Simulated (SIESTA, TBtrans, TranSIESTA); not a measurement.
# W chain with one bond drawn out by 0.3 Å: electron transport, first of a series, part 2 of 5

Aim: the trend of the conductance over a series that starts from W chain with one bond drawn out by 0.3 Å. The current runs along the third cell vector; the first and last atoms are layers of the leads.

SIESTA 5.4.2, TranSIESTA 5.4.2 and TBtrans 5.4.2; PBE, numerical atomic orbitals (SZP), PseudoDojo norm-conserving files converted to PSML; Green functions with half-infinite leads (the session's first sound run).

So far. Step 2 (The electrode): SIESTA lists orbital radii in bohr. The longest on the lead's atoms, 6.68 bohr, is 3.54 Å, so two such orbitals overlap up to 7.07 Å; the nearest atoms of layers two apart are 11.25 Å apart. The projectors of the pseudopotentials let the Hamiltonian reach a little farther than the overlap. Step 3 (The junction at zero bias, case stretch 0.3 Å): The open region is not held to a fixed charge; it ends 0.0034 electron under neutrality, which is small.

### Step 4. Transmission at zero bias, case stretch 0.3 Å

This step: PBE, numerical atomic orbitals (SZP), PseudoDojo norm-conserving files converted to PSML; open system by non-equilibrium Green functions (TBtrans 5.4.2).

T(E) comes from the Green function of the saved Hamiltonian with both leads attached, energy by energy.

TBT.fdf reads:

```
TS.Voltage 0 eV
%block TBT.k
  1 0 0 0.0
  0 1 0 0.0
  0 0 1 0.0
%endblock TBT.k
%block TBT.Contour.line
  from -2.0125 eV to 2.0125 eV
  delta 0.025 eV
  method mid-rule
%endblock TBT.Contour.line
TBT.T.Bulk true
TBT.DOS.Gf true
TBT.T.Eig 3
TBT.Elecs.Eta 0.0001 eV
TBT.DOS.A true
TBT.Current.Orb true
%include DEV.fdf
```

Launch:

```console
> OMP_NUM_THREADS=1 mpirun -n 4 tbtrans TBT.fdf > s0.tbt0.out
```

The log of the run:

```text
[set-up: chosen lines alone; mixer, timer, moment and ruler lines and repeats of a warning are left out throughout]
                           *  WELCOME TO TBtrans  *
reinit: Reading from file TBT.fdf
reinit: System Label: DEV
tbt: Number of transport k-points = 1
tbt: Electronic temperature (reference)             =  300.0000 K
tbt: No applied bias
tbt:           >> Electrodes <<
tbt: >> Left
tbt:   Chemical shift                               =    0.000000 eV
tbt:   Electronic temperature                       =  300.000000 K
tbt:   Electrode self-energy imaginary Eta          =  0.1000E-03 eV
tbt: >> Right
tbt:   Chemical shift                               =    0.000000 eV
tbt:   Electronic temperature                       =  300.000000 K
tbt:   Electrode self-energy imaginary Eta          =  0.1000E-03 eV
ts:              >> TBtrans contour <<
 Left principal cell is perfect!
 Right principal cell is perfect!
Region (4): [A]-device
  [ 5 -- 8 ]
  [ 1 -- 4 ]
  [ 5 -- 7 ]
  [ 9 -- 12 ]
  [ 6 -- 8 ]
Region (3): [TRI] device region
tbt: [memory] sum of electrode and sparse: 557.328 kB
tbt: Estimated file size of DEV.TBT.nc: 1.617 MB
[...]
Currents (ensure entire Fermi function window):
Left -> Right, V [V] / I [A]:  0.00000     V /  0.00000     A
Left -> Right, V [V] / P [W]:  0.00000     V /  0.00000     W
```

Run time: 1.3 s. Hardware: 4 MPI ranks of Arm Neoverse V2, shared host; peak memory 0.18 GiB.

Numbers from this step:

| Quantity | Value |
| --- | --- |
| transmission at the Fermi level | 5.084 |
| open channels of the lead | 5.998 |
| conductance | 5.082 G₀ |
| thermopower | 0.2511 μV/K |

One spin. Table of transmission by energy, zero at the Fermi level:

| energy (eV) | transmission |
| --- | --- |
| -2.000 | 2.47 |
| -1.800 | 2.84 |
| -1.600 | 3.06 |
| -1.400 | 3.19 |
| -1.200 | 3.27 |
| -1.000 | 3.33 |
| -0.800 | 3.38 |
| -0.600 | 4.15 |
| -0.400 | 4.87 |
| -0.200 | 5.07 |
| -0.075 | 5.09 |
| 0.000 | 5.08 |
| 0.200 | 5.02 |
| 0.400 | 4.91 |
| 0.600 | 4.78 |
| 0.800 | 4.67 |
| 1.000 | 4.56 |
| 1.200 | 4.48 |
| 1.400 | 4.40 |
| 1.600 | 4.29 |
| 1.800 | 3.91 |
| 2.000 | 1.63 |

Mulliken DOS an atom, one spin over height of the atomic layer and energy from the Fermi level.

Ten even steps from '_' (0.34 states/eV) to '@' (2.46 states/eV), each cell a mean:
```
__....__
@@####@@
##====##
++====++
========
::----::
..====..
..====..
..====..
..====..
..====..
::++++::
==++++==
********
**====**
__....__
__....__
__....__
__....__
__....__
........
::::::::
```
Columns: height of the atomic layer (Å) from 10.1 to 17.2 (not evenly spaced); rows upwards: energy from the Fermi level (eV) from -2 to 2.

One spin. The open channels of the lead by energy, zero at the Fermi level:

| energy (eV) | open channels of the lead |
| --- | --- |
| -2.000 | 4.00 |
| -1.900 | 4.00 |
| -1.800 | 4.00 |
| -1.700 | 4.00 |
| -1.600 | 4.00 |
| -1.500 | 4.00 |
| -1.400 | 4.00 |
| -1.300 | 4.00 |
| -1.200 | 4.00 |
| -1.100 | 4.00 |
| -1.000 | 4.00 |
| -0.900 | 4.00 |
| -0.800 | 4.00 |
| -0.700 | 5.99 |
| -0.600 | 6.00 |
| -0.500 | 6.00 |
| -0.400 | 6.00 |
| -0.300 | 6.00 |
| -0.200 | 6.00 |
| -0.100 | 6.00 |
| 0.000 | 6.00 |
| 0.100 | 6.00 |
| 0.200 | 6.00 |
| 0.300 | 6.00 |
| 0.400 | 6.00 |
| 0.500 | 6.00 |
| 0.600 | 6.00 |
| 0.700 | 6.00 |
| 0.800 | 6.00 |
| 0.900 | 6.00 |
| 1.000 | 6.00 |
| 1.100 | 6.00 |
| 1.200 | 6.00 |
| 1.300 | 6.00 |
| 1.400 | 6.00 |
| 1.500 | 6.00 |
| 1.600 | 6.00 |
| 1.700 | 6.00 |
| 1.800 | 5.99 |
| 1.900 | 2.00 |
| 2.000 | 2.00 |

The density of states, device has structure finer than the step of the table below, so its rows give means over 0.2 eV, whole bins alone (the curve runs from -2 to 2 eV). Peaks (eV: height): -0.57: 7.37, 1.85: 12.6.

One spin; device region. Density of states, device against energy, zero at the Fermi level; means over each step:

| energy (eV) | density of states, device (states/eV) |
| --- | --- |
| -1.8 | 2.98 |
| -1.6 | 2.53 |
| -1.4 | 2.23 |
| -1.2 | 2.02 |
| -1.0 | 1.87 |
| -0.8 | 1.92 |
| -0.6 | 6.81 |
| -0.4 | 6.36 |
| -0.2 | 5.13 |
| 0.0 | 4.38 |
| 0.2 | 3.91 |
| 0.4 | 3.67 |
| 0.6 | 3.64 |
| 0.8 | 3.83 |
| 1.0 | 4.23 |
| 1.2 | 4.83 |
| 1.4 | 5.68 |
| 1.6 | 6.94 |
| 1.8 | 7.90 |

Table of eigenchannel transmission by energy, zero at the Fermi level:

| energy (eV) | channel 1 | channel 2 | channel 3 |
| --- | --- | --- | --- |
| -2.000 | 0.998 | 0.710 | 0.710 |
| -1.800 | 0.998 | 0.742 | 0.742 |
| -1.600 | 0.998 | 0.768 | 0.768 |
| -1.400 | 0.998 | 0.789 | 0.789 |
| -1.200 | 0.998 | 0.807 | 0.807 |
| -1.000 | 0.998 | 0.822 | 0.822 |
| -0.800 | 0.998 | 0.835 | 0.835 |
| -0.600 | 0.998 | 0.846 | 0.846 |
| -0.400 | 0.998 | 0.855 | 0.855 |
| -0.200 | 0.997 | 0.863 | 0.863 |
| 0.000 | 0.997 | 0.871 | 0.871 |
| 0.200 | 0.996 | 0.878 | 0.878 |
| 0.400 | 0.995 | 0.886 | 0.886 |
| 0.600 | 0.995 | 0.893 | 0.893 |
| 0.800 | 0.994 | 0.901 | 0.901 |
| 1.000 | 0.993 | 0.911 | 0.911 |
| 1.200 | 0.991 | 0.922 | 0.922 |
| 1.400 | 0.990 | 0.936 | 0.936 |
| 1.600 | 0.989 | 0.953 | 0.953 |
| 1.800 | 0.988 | 0.973 | 0.973 |
| 2.000 | 0.988 | 0.639 | 6.7e-9 |

The conductance is 5.08 G0. The largest eigenchannels at the Fermi level pass 1.00, 0.87 and 0.87; of T(E_F) = 5.08, 2.3 runs in channels that were not listed. By hand: With G0 = 2e²/h = 77.48 µS, G = 5.08 × 77.48 µS = 394 µS, a resistance of 2.54 kΩ.

### Step 5. Self-consistent junction under bias, case stretch 0.3 Å

This step: PBE, numerical atomic orbitals (SZP), PseudoDojo norm-conserving files converted to PSML; open system by non-equilibrium Green functions (TranSIESTA 5.4.2).

The lower lead's level is set to +0.25 eV and the upper one's to -0.25 eV. The run starts from the density of the voltage before, since a large jump in bias often fails to converge.

DEV.fdf reads:

```
SystemLabel DEV
NumberOfAtoms 12
NumberOfSpecies 1
%block ChemicalSpeciesLabel
  1 74 W
%endblock ChemicalSpeciesLabel
LatticeConstant 1.0 Ang
%block LatticeVectors
  9.000000 0.000000 0.000000
  0.000000 9.000000 0.000000
  0.000000 0.000000 27.300000
%endblock LatticeVectors
AtomicCoordinatesFormat Ang
%block AtomicCoordinatesAndAtomicSpecies
  4.500000 4.500000 1.125000 1
  4.500000 4.500000 3.375000 1
  4.500000 4.500000 5.625000 1
  4.500000 4.500000 7.875000 1
  4.500000 4.500000 10.125000 1
  4.500000 4.500000 12.375000 1
  4.500000 4.500000 14.925000 1
  4.500000 4.500000 17.175000 1
  4.500000 4.500000 19.425000 1
  4.500000 4.500000 21.675000 1
  4.500000 4.500000 23.925000 1
  4.500000 4.500000 26.175000 1
%endblock AtomicCoordinatesAndAtomicSpecies
XC.Functional GGA
XC.Authors PBE
PAO.BasisSize SZP
PAO.EnergyShift 0.01 Ry
PAO.SplitNorm 0.15
Mesh.Cutoff 300 Ry
ElectronicTemperature 300 K
Spin non-polarized
MaxSCFIterations 120
SCF.MustConverge true
SCF.DM.Tolerance 0.002
SCF.H.Tolerance 0.03 eV
TS.SCF.DM.Tolerance 0.0001
TS.SCF.H.Tolerance 3.675e-04 Ry
SCF.Mixer.Method Pulay
SCF.Mixer.Weight 0.1
SCF.Mixer.History 4
WriteMullikenPop 1
%block kgrid.MonkhorstPack
  1 0 0 0.0
  0 1 0 0.0
  0 0 6 0.0
%endblock kgrid.MonkhorstPack
%block TS.Elecs
  Left
  Right
%endblock TS.Elecs
%block TS.Elec.Left
  HS ELEC.TSHS
  DM-init bulk
  chemical-potential Left
  semi-inf-direction -A3
  electrode-position 1
  bulk true
  Eta 0.0001 eV
  Out-of-core true
  tbt.Out-of-core false
%endblock TS.Elec.Left
%block TS.Elec.Right
  HS ELEC.TSHS
  DM-init bulk
  chemical-potential Right
  semi-inf-direction +A3
  electrode-position end -1
  bulk true
  Eta 0.0001 eV
  Out-of-core true
  tbt.Out-of-core false
%endblock TS.Elec.Right
%block TS.ChemPots
  Left
  Right
%endblock TS.ChemPots
%block TS.ChemPot.Left
  mu V/2
  contour.eq
    begin
      C-Left
      T-Left
    end
%endblock TS.ChemPot.Left
%block TS.Contour.C-Left
  part circle
  from -100.0 eV + V/2 to -10 kT + V/2
  points 40
  method g-legendre
%endblock TS.Contour.C-Left
%block TS.Contour.T-Left
  part tail
  from prev to inf
  points 10
  method g-fermi
%endblock TS.Contour.T-Left
%block TS.ChemPot.Right
  mu -V/2
  contour.eq
    begin
      C-Right
      T-Right
    end
%endblock TS.ChemPot.Right
%block TS.Contour.C-Right
  part circle
  from -100.0 eV - V/2 to -10 kT - V/2
  points 40
  method g-legendre
%endblock TS.Contour.C-Right
%block TS.Contour.T-Right
  part tail
  from prev to inf
  points 10
  method g-fermi
%endblock TS.Contour.T-Right
TS.Elecs.Neglect.Principal true
TS.Contours.Eq.Pole 2.5 eV
%block TS.Contours.nEq
  neq
%endblock TS.Contours.nEq
%block TS.Contour.nEq.neq
  part line
  from -|V|/2 - 5 kT to |V|/2 + 5 kT
  delta 0.02 eV
  method mid-rule
%endblock TS.Contour.nEq.neq
SaveElectrostaticPotential true
DM.UseSaveDM true
SolutionMethod transiesta
TS.Voltage 0.5 eV
TS.SCF.dQ.Converge false
TS.Contours.nEq.Eta 0.005 eV
```

Launch:

```console
> OMP_NUM_THREADS=1 mpirun -n 4 siesta DEV.fdf > s0.scf0.5.out
```

The log of the run:

```text
[set-up: chosen lines alone; mixer, timer, moment and ruler lines and repeats of a warning are left out throughout]
                           *  WELCOME TO SIESTA  *
reinit: Reading from file DEV.fdf
reinit: System Label: DEV
Semicore shell(s) with  8 electrons included in the valence for W
# WARNING: This information might be incomplete!
siesta: System type = chain
initatomlists: Number of atoms, orbitals, and projectors:     12   156   384
redata: Spin configuration                          = none
redata: Mesh Cutoff                                 =   300.0000 Ry
redata: Max. number of SCF Iter                     =      120
Total number of electrons:   168.000000
siesta: k-grid: Number of k-points = 4
ts: Voltage                                         =    0.5000 Volts
ts: Electronic temperature                          =  300.000000 K
ts: Solution method                                 =    BTD
ts:           >> Electrodes <<
ts: >> Left
ts:   Semi-infinite direction for electrode         = negative wrt. E3
ts:   Chemical shift                                =    0.250000 eV
ts:   Electronic temperature                        =  300.000000 K
ts:   Bulk H, S in electrode region                 =    T
ts: >> Right
ts:   Semi-infinite direction for electrode         = positive wrt. E3
ts:   Chemical shift                                =   -0.250000 eV
ts:   Electronic temperature                        =  300.000000 K
ts:   Bulk H, S in electrode region                 =    T
ts:            >> Residual contour <<
ts:    Number of poles                              =   16
ts:    Number of poles                              =   16
ts:          >> Equilibrium contour <<
ts:         >> non-Equilibrium contour <<
 Left principal cell is perfect!
 Right principal cell is perfect!
Attempting to read DM, EDM from TSDE file... Succeeded...
                     *  WELCOME TO TRANSIESTA  *
InitMesh: MESH = 96 x 96 x 288 = 2654208
InitMesh: Mesh cutoff (required, used) =   300.000   307.583 Ry
[...]
transiesta: Charge distribution, target =    168.00000
Total charge                  [Q]  :    167.99657
Device                        [D]  :     54.81935
Left                          [E1] :    54.78648
Left                 / device [C1] :     1.19538
Right                         [E2] :    54.78648
Right                / device [C2] :     1.19536
Other                         [O]  :      1.21352
Excess charge                [dQ]  : -3.42740E-03
ts-q:         D        E1        C1        E2        C2         dQ
ts-q:    54.607    54.786     1.224    54.786     1.122 -0.260E+00
[...]
iscf     Eharris(eV)        E_KS(eV)     FreeEng(eV)     dDmax    Ef(eV) dHmax(eV)
ts-scf:    1   -31937.694653   -31940.722796   -31940.722796  0.102608 -2.934913  3.905947
ts-q:    56.138    54.786     1.217    54.786     1.265  0.141E+01
ts-scf:    2   -31934.434859   -31944.438289   -31944.438289  0.281867 -2.934913 14.909115
ts-q:    54.608    54.786     1.194    54.786     1.188 -0.224E+00
ts-scf:    3   -31931.265213   -31941.564360   -31941.564360  0.192858 -2.934913  4.979704
ts-q:    54.884    54.786     1.207    54.786     1.170  0.477E-01
ts-scf:    4   -31943.640149   -31942.946879   -31942.946879  0.093472 -2.934913  0.602725
ts-q:    54.853    54.786     1.199    54.786     1.177  0.145E-01
ts-scf:    5   -31942.637557   -31942.799016   -31942.799016  0.013158 -2.934913  0.317074
ts-q:    54.816    54.786     1.196    54.786     1.184 -0.171E-01
ts-scf:    6   -31942.847282   -31942.833970   -31942.833970  0.012662 -2.934913  0.400890
ts-q:    54.841    54.786     1.194    54.786     1.186  0.785E-02
ts-scf:    7   -31942.952405   -31942.892997   -31942.892997  0.008473 -2.934913  0.172258
ts-q:    54.832    54.786     1.189    54.786     1.188 -0.454E-02
ts-scf:    8   -31942.622918   -31942.759050   -31942.759050  0.004788 -2.934913  0.119519
ts-q:    54.828    54.786     1.188    54.786     1.190 -0.677E-02
ts-scf:    9   -31942.785882   -31942.773595   -31942.773595  0.006186 -2.934913  0.086987
ts-q:    54.831    54.786     1.189    54.786     1.190 -0.393E-02
ts-scf:   10   -31942.815391   -31942.794850   -31942.794850  0.003968 -2.934913  0.028481
ts-q:    54.832    54.786     1.189    54.786     1.190 -0.326E-02
ts-scf:   11   -31942.758626   -31942.776689   -31942.776689  0.001101 -2.934913  0.034005
ts-q:    54.829    54.786     1.189    54.786     1.190 -0.609E-02
ts-scf:   12   -31942.755171   -31942.766158   -31942.766158  0.000422 -2.934913  0.016057
ts-q:    54.831    54.786     1.189    54.786     1.190 -0.407E-02
ts-scf:   13   -31942.790500   -31942.778148   -31942.778148  0.000398 -2.934913  0.016224
ts-q:    54.830    54.786     1.188    54.786     1.190 -0.521E-02
ts-scf:   14   -31942.757020   -31942.767718   -31942.767718  0.000372 -2.934913  0.012285
ts-q:    54.831    54.786     1.188    54.786     1.190 -0.381E-02
ts-scf:   15   -31942.774766   -31942.771085   -31942.771085  0.000848 -2.934913  0.029159
ts-q:    54.829    54.786     1.188    54.786     1.190 -0.608E-02
ts-scf:   16   -31942.762827   -31942.767152   -31942.767152  0.000675 -2.934913  0.018348
ts-q:    54.831    54.786     1.188    54.786     1.190 -0.437E-02
ts-scf:   17   -31942.777789   -31942.772386   -31942.772386  0.000380 -2.934913  0.011536
ts-q:    54.831    54.786     1.188    54.786     1.190 -0.442E-02
ts-scf:   18   -31942.763667   -31942.768005   -31942.768005  0.000282 -2.934913  0.018837
ts-q:    54.831    54.786     1.188    54.786     1.190 -0.462E-02
ts-scf:   19   -31942.770731   -31942.769396   -31942.769396  0.000214 -2.934913  0.010315
ts-q:    54.830    54.786     1.188    54.786     1.190 -0.591E-02
ts-scf:   20   -31942.748510   -31942.759093   -31942.759093  0.000342 -2.934913  0.011511
ts-q:    54.830    54.786     1.188    54.786     1.190 -0.501E-02
ts-scf:   21   -31942.776904   -31942.767911   -31942.767911  0.000203 -2.934913  0.002722
ts-q:    54.830    54.786     1.188    54.786     1.190 -0.546E-02
ts-scf:   22   -31942.762973   -31942.765464   -31942.765464  0.000131 -2.934913  0.004224
ts-q:    54.830    54.786     1.188    54.786     1.190 -0.524E-02
ts-scf:   23   -31942.769172   -31942.767324   -31942.767324  0.000101 -2.934913  0.002410
ts-q:    54.830    54.786     1.188    54.786     1.190 -0.517E-02
ts-scf:   24   -31942.767639   -31942.767469   -31942.767469  0.000056 -2.934913  0.001207
SCF Convergence by DM+H criterion
max |DM_out - DM_in|         :     0.0000561217
max |H_out - H_in|      (eV) :     0.0012074749
     Q(TS) - Q(dev)          :    -0.0051652876
SCF cycle converged after 24 iterations
[...]
siesta: E_KS(eV) =           -24673.4285
[...]
Max    3.628811    constrained
[...]
Max    3.628811    constrained
[...]
transiesta: Charge distribution, target =    168.00000
Total charge                  [Q]  :    167.99483
Device                        [D]  :     54.83011
Left                          [E1] :    54.78648
Left                 / device [C1] :     1.18848
Right                         [E2] :    54.78648
Right                / device [C2] :     1.18977
Other                         [O]  :      1.21352
Excess charge                [dQ]  : -5.16529E-03
[...]
siesta: Final energy (eV):
siesta:  Band Struct. =   -5103.526321
siesta:       Kinetic =    6777.070334
siesta:       Hartree =   17511.014439
siesta:         Edftu =       0.000000
siesta:       Eso     =       0.000000
siesta:    Ext. field =       0.000000
siesta:         Exch. =   -5050.587446
siesta:         Corr. =    -347.007153
siesta:     Bulk bias =       0.000000
siesta:   Exch.-corr. =   -5397.594600
siesta:  Ion-electron =  -43199.811824
siesta:       Ion-ion =    -364.106811
siesta:       Ekinion =       0.000000
siesta: D3 dispersion =       0.000000
siesta:         Total =  -24673.428462
ts:         E-dN  =       0.065195
ts:     Band Stru =   -1700.051918
ts:       Kinetic =    2266.777217
ts:      Ion-elec =  -45958.857714
ts:         Total =  -31942.767469
siesta:         Fermi =      -2.934913
siesta: Atomic forces (eV/Ang):
siesta:      1    0.000000   -0.000000   -0.276711
siesta:      2   -0.000000   -0.000000    0.044688
siesta:      3   -0.000000   -0.000000    0.008647
siesta:      4   -0.000000    0.000000    0.449271
siesta:      5   -0.000000   -0.000000    1.540284
siesta:      6    0.000000    0.000000    0.726536
siesta:      7   -0.000000   -0.000000   -0.997291
siesta:      8   -0.000000   -0.000000   -3.628811
siesta:      9    0.000000    0.000000    1.899536
siesta:     10   -0.000000   -0.000000    0.341206
siesta:     11   -0.000000    0.000000   -0.000893
siesta:     12   -0.000000    0.000000   -0.314574
siesta: ----------------------------------------
siesta:    Tot   -0.000000   -0.000000   -0.208111
[...]
WARNING: BASIS_ENTHALPY and BASIS_HARRIS_ENTHALPY files are deprecated. They will be removed in future releases.
[...]
Mulliken Atomic Populations:
Atom #   charge [q] valence [e]  Species
     1     0.000000   14.000000  W
     2     0.000000   14.000000  W
     3    -0.000935   14.000935  W
     4     0.013454   13.986546  W
     5    -0.069257   14.069257  W
     6     0.058678   13.941322  W
     7     0.083544   13.916456  W
     8    -0.092193   14.092193  W
     9     0.010234   13.989766  W
    10     0.001640   13.998360  W
    11    -0.000000   14.000000  W
    12    -0.000000   14.000000  W
--------------------
 Total     0.005165
[...]
dhscf: Vacuum level (max, mean) =    0.145615   -0.131593 eV
[...]
Job completed
Job completed
```

Wall time 15 s (4 MPI ranks); peak memory 0.96 GiB.

This step gave:

```
excess charge of the open region : -0.00517 e
```

Electrostatic, mean over the points within 1.5 Å of the atoms' projections. Table of potential energy less that at 0 V, bias 0.5 V by z:

| z (Å) | potential energy less that at 0 V, bias 0.5 V (eV) |
| --- | --- |
| 0 | 0.250 |
| 1 | 0.237 |
| 2 | 0.225 |
| 3 | 0.212 |
| 4 | 0.200 |
| 5 | 0.190 |
| 6 | 0.183 |
| 7 | 0.186 |
| 8 | 0.194 |
| 9 | 0.172 |
| 10 | 0.0475 |
| 11 | 0.00813 |
| 12 | 0.0813 |
| 13 | 0.0515 |
| 14 | -0.0465 |
| 15 | -0.140 |
| 16 | -0.0309 |
| 17 | -0.0785 |
| 18 | -0.167 |
| 19 | -0.217 |
| 20 | -0.207 |
| 21 | -0.193 |
| 22 | -0.194 |
| 23 | -0.202 |
| 24 | -0.212 |
| 25 | -0.224 |
| 26 | -0.236 |
| 27 | -0.248 |

The open region is not held to a fixed charge; it ends 0.0052 electron under neutrality, which is small. Over a third of the bias falls in the electrode layers or within 2 Å of them; a longer scattering region was not tried.

(Continued in part 3 of 5.)

[Logs are printed without paths, hosts, clocks, repeated set-up lines and the standing remarks that a program may print on its own settings, such as how far it seeks lower states.]

[Hosts, paths, dates, database ids (printed as entryN), source tags and the programs' standing remarks are cut or masked in the printed files.]

[The hand estimate by Mott's formula is printed only where it lies within 25 % of the full integral.]
